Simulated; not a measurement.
# Bands, cutoff and cost in G0W0 for MoS2 (2H monolayer), part 2 of 2

How do accuracy and time trade against each other in G0W0 on MoS2 (2H monolayer)?

G0W0 on PBE, plane waves, PAW. Known limits of the many-body steps: not at the basis limit; coarse mesh for a sheet; no spin-orbit coupling.

So far. Step 5 (773 empty bands, screening to 120 eV): Against the run with 12×12×1 mesh, 420 empty bands, screening to 80 eV, the gap moves by +0.013 eV.

### 6. Changing the k mesh: 6×6×1 mesh, 195 empty bands, screening to 48 eV

Only the mesh changes. It samples the long-range screening, which converges on its own terms. Bands and cutoff differ from the step before, so it is read against an earlier run that matches them.

input.yaml

```yaml
crystal:
  lattice:
    - [3.1845368756, 0.0, 0.0]
    - [-1.5922684378, 2.7578898336, 0.0]
    - [0.0, 0.0, 29.5]
  atoms:
    - { symbol: Mo, position: [0.3333333333, 0.6666666667, 0.5] }
    - { symbol: S, position: [0.6666666667, 0.3333333333, 0.5529685483] }
    - { symbol: S, position: [0.6666666667, 0.3333333333, 0.4470314517] }
  periodic: [true, true, false]
kpoints:
  mp_grid: { grid: [6, 6, 1] }
hamiltonian:
  xc: pbe
scf:
  occupations: { method: fixed }
gw:
  n_empty_bands: 195
  ecut_chi: 48.0
  qp_bands: [v2, c2]
  qp_kpoints: band_edges
  screening: { model: contour_deformation }
```

The run is started by

```console
> dft run input.yaml --threads 3 --pin off --max-ram 64512MiB --backend cuda --events-out ev --progress --plain --runs-dir out --devices 1 --max-vram 24GiB  # rebuilt from the run's record
```

Numbers of over 12 decimals in the logs are rounded to 6 here.

What it wrote:

```text
GPUs: using 1 of 1 available (devices: 1).
[...]
GPU FFT provider: cuFFT
GPU libraries: cuBLAS 13.8.2, cuFFT 12.4.0, cuSOLVER 12.3.4
Crystal: 3 atoms, lattice volume = 259.087 Å³
Basis set: ecut = 420 eV, 5127 PW (Γ)
Bands: 17, of which v1, the nominal top of the filled ones, is band 13 counted from 1 (12 counted from 0)
Symmetry: 12 space group operations
[...]
k-points: 7 of 36 (time reversal used)
[...]
1    15     -3.3718   -13.7408    -3.9556   -18.6712  0.7266    -2.3587    -2.3970  root
[...]
6    12     -8.0801   -19.8614     2.9538   -16.8523  0.6864    -8.1355    -8.1353  root
     6    13     -5.9575   -19.3276     0.7094   -18.8920  0.7195    -5.6853    -5.6837  root
     6    14     -4.2837   -16.1054    -3.3995   -20.5050  0.7171    -3.2472    -3.2837  root
     6    15     -2.8779   -12.6935    -4.2121   -17.8436  0.7192    -1.9007    -1.9400  root
[key lines of the parts left out:]
SCF converged after 7 iterations
Free energy (F): -6762.814726 eV
Fermi energy:    -5.939481 eV
```

Run time: 11 s. Hardware: 1 × NVIDIA H100 80GB HBM3 (shared by 3 runs) with 3 threads of AMD EPYC 7R13 (Zen 3), shared host; peak memory 1.3 GiB.

This step gave:

- bands summed: 208
- plane waves in the screening matrix: 183
- G0W0 gap on the mesh: 2.400 eV
- k of the valence top: 0.3333, 0.3333, 0
- k of the conduction bottom: 0.3333, 0.3333, 0
- starting gap on the mesh: 1.656 eV
- least direct G0W0 gap on the computed points: 2.400 eV

Against the run with 12×12×1 mesh, 195 empty bands, screening to 48 eV, the gap moves by −0.016 eV.

### 7. Changing the k mesh: 3×3×1 mesh, 195 empty bands, screening to 48 eV

input.yaml: that of step 6 with these lines changed.

```diff
@@ -11,3 +11,3 @@
 kpoints:
-  mp_grid: { grid: [6, 6, 1] }
+  mp_grid: { grid: [3, 3, 1] }
 hamiltonian:
```

What it wrote:

```text
GPUs: using 1 of 1 available (devices: 1).
[...]
GPU FFT provider: cuFFT
GPU libraries: cuBLAS 13.8.2, cuFFT 12.4.0, cuSOLVER 12.3.4
Crystal: 3 atoms, lattice volume = 259.087 Å³
Basis set: ecut = 420 eV, 5127 PW (Γ)
Bands: 17, of which v1, the nominal top of the filled ones, is band 13 counted from 1 (12 counted from 0)
Symmetry: 12 space group operations
[...]
k-points: 3 of 9 (time reversal used)
[...]
1    14     -3.6786   -15.2642    -4.0868   -20.2355  0.6867    -2.7409    -2.7943  root
     1    15     -3.5868   -14.1520    -4.0703   -18.9825  0.6882    -2.7880    -2.8266  root
     2    12     -8.1059   -19.7462     2.9972   -16.8295  0.6707    -8.0257    -8.0253  root
     2    13     -5.8950   -19.7705     1.2516   -18.8608  0.6922    -5.5572    -5.5531  root
     2    14     -4.2541   -15.4421    -4.1528   -20.4806  0.6871    -3.3162    -3.3686  root
     2    15     -2.8819   -12.7561    -4.3210   -17.8391  0.6964    -2.0823    -2.1198  root
[key lines of the parts left out:]
SCF converged after 7 iterations
Free energy (F): -6762.850495 eV
Fermi energy:    -5.894988 eV
```

The job ended after 6.9 s (1 × NVIDIA H100 80GB HBM3 (shared by 3 runs) with 3 threads; peak memory 1.1 GiB).

This step gave:

```yaml
bands_summed: 208
plane_waves_in_the_screening_matrix: 183
g0w0_gap_on_the_mesh: 2.185 eV
k_of_the_valence_top: 0.3333, 0.3333, 0
k_of_the_conduction_bottom: 0.3333, 0.3333, 0
starting_gap_on_the_mesh: 1.641 eV
least_direct_g0w0_gap_on_the_computed_points: 2.185 eV
```

Against the run with 6×6×1 mesh, 195 empty bands, screening to 48 eV, the gap moves by −0.22 eV.

### 8. Changing the k mesh: 18×18×1 mesh, 195 empty bands, screening to 48 eV

input.yaml: that of step 7 with these lines changed.

```diff
@@ -11,3 +11,3 @@
 kpoints:
-  mp_grid: { grid: [3, 3, 1] }
+  mp_grid: { grid: [18, 18, 1] }
 hamiltonian:
```

What it wrote:

```text
GPUs: using 1 of 1 available (devices: 1).
[...]
GPU FFT provider: cuFFT
GPU libraries: cuBLAS 13.8.2, cuFFT 12.4.0, cuSOLVER 12.3.4
Crystal: 3 atoms, lattice volume = 259.087 Å³
Basis set: ecut = 420 eV, 5127 PW (Γ)
Bands: 17, of which v1, the nominal top of the filled ones, is band 13 counted from 1 (12 counted from 0)
Symmetry: 12 space group operations
[...]
k-points: 37 of 324 (time reversal used)
[...]
1    15     -3.1033   -13.7665    -3.7994   -18.5540  0.7220    -2.0795    -2.1152  root
[...]
36    12     -8.0811   -19.8755     2.9488   -16.8524  0.6892    -8.1557    -8.1555  root
    36    13     -5.9596   -19.2091     0.5892   -18.8921  0.7249    -5.6886    -5.6873  root
    36    14     -4.2842   -16.2307    -3.2630   -20.5053  0.7229    -3.2430    -3.2726  root
    36    15     -2.8789   -12.6880    -4.1862   -17.8437  0.7231    -1.8736    -1.9094  root
[key lines of the parts left out:]
SCF converged after 7 iterations
Free energy (F): -6762.816030 eV
Fermi energy:    -5.940024 eV
```

The job ended after 1.9 min (1 × NVIDIA H100 80GB HBM3 (shared by 3 runs) with 3 threads; peak memory 2.2 GiB).

Numbers from this step:

```
bands summed                                 : 208
plane waves in the screening matrix          : 183
G0W0 gap on the mesh                         : 2.415 eV
k of the valence top                         : 0.3333, 0.3333, 0
k of the conduction bottom                   : 0.3333, 0.3333, 0
starting gap on the mesh                     : 1.656 eV
least direct G0W0 gap on the computed points : 2.415 eV
```

Against the run with 3×3×1 mesh, 195 empty bands, screening to 48 eV, the gap moves by +0.23 eV.

### 9. The runs together

Times are wall times on 1 × NVIDIA H100 80GB HBM3 (shared by 3 runs) with 3 threads of AMD EPYC 7R13 (Zen 3), shared host, good to a factor of about two.

| mesh | files | frequency | bands summed | cutoff (eV) | start (eV) | G0W0 (eV) | time | host memory (GiB) |
| --- | --- | --- | --- | --- | --- | --- | --- | --- |
| 12×12×1 | default PAW | contour deformation | 100 | 28 | 1.656 | 2.408 | 26 s | 1.3 |
| 12×12×1 | default PAW | contour deformation | 208 | 48 | 1.656 | 2.416 | 35 s | 1.6 |
| 12×12×1 | default PAW | contour deformation | 433 | 80 | 1.656 | 2.406 | 87 s | 2.6 |
| 12×12×1 | default PAW | contour deformation | 786 | 120 | 1.656 | 2.419 | 2.3 min | 4.7 |
| 6×6×1 | default PAW | contour deformation | 208 | 48 | 1.656 | 2.400 | 11 s | 1.3 |
| 3×3×1 | default PAW | contour deformation | 208 | 48 | 1.641 | 2.185 | 6.9 s | 1.1 |
| 18×18×1 | default PAW | contour deformation | 208 | 48 | 1.656 | 2.415 | 1.9 min | 2.2 |

How the two edges are built up, in eV (the quasiparticle level is the starting level plus Σx plus Σc less Vxc):

| run | edge | start | Σx | Σc | Vxc | Z | QP |
| --- | --- | --- | --- | --- | --- | --- | --- |
| 100 bands | valence top | -5.96 | -19.22 | 0.95 | -18.89 | 0.73 | -5.34 |
| 100 bands | conduction bottom | -4.28 | -16.22 | -2.93 | -20.51 | 0.73 | -2.93 |
| 208 bands | valence top | -5.96 | -19.22 | 0.60 | -18.89 | 0.72 | -5.69 |
| 208 bands | conduction bottom | -4.28 | -16.22 | -3.27 | -20.51 | 0.72 | -3.27 |
| 433 bands | valence top | -5.96 | -19.22 | 0.34 | -18.89 | 0.72 | -5.94 |
| 433 bands | conduction bottom | -4.28 | -16.22 | -3.54 | -20.51 | 0.72 | -3.54 |
| 786 bands | valence top | -5.96 | -19.22 | 0.18 | -18.89 | 0.72 | -6.11 |
| 786 bands | conduction bottom | -4.28 | -16.22 | -3.69 | -20.51 | 0.71 | -3.69 |

 Where G0W0 reorders the edges (100 bands, 208 bands, 433 bands and 786 bands), the two states listed lie further apart at the start than the starting gap.

### 10. Summary of results

| Property | Result |
| --- | --- |
| 100 bands, 28 eV | 2.408 eV |
| 208 bands, 48 eV | 2.416 eV |
| 433 bands, 80 eV | 2.406 eV |
| 786 bands, 120 eV | 2.419 eV |
| mesh and start | 12×12×1, PBE |

What this shows: From 100 to 786 bands the gap moves by +0.01 eV while the time grows 5.3-fold. Σc changes by −0.77 eV at the valence top and −0.76 eV at the conduction bottom, so the levels themselves move more than the gap between them. The gap turns back along the series, so no limit is drawn from it. On the 6×6×1 mesh in place of 12×12×1 the gap differs by −0.02 eV, of which +0.00 eV is already in the start. On the 3×3×1 mesh in place of 12×12×1 the gap differs by −0.23 eV, of which −0.01 eV is already in the start. On the 18×18×1 mesh in place of 12×12×1 the gap differs by −0.001 eV, of which +0.0001 eV is already in the start. The many-body steps are scalar-relativistic: spin-orbit coupling is not in them.

[Paths, hosts, dates, memory and timing lines, banners, echoed tables and standing remarks are left out of the program output.]

[Logs are printed without paths, hosts, clocks, repeated set-up lines and the standing remarks that a program may print on its own settings, such as how far it seeks lower states.]

[Runs of the session that timed out or met a known fault of the program may be left out.]

[Cells called generated may have been cut or substituted from an entry of the Crystallography Open Database or the Materials Project.]

[Hosts, paths, dates, database ids (printed as entryN), source tags and the programs' standing remarks are cut or masked in the printed files.]
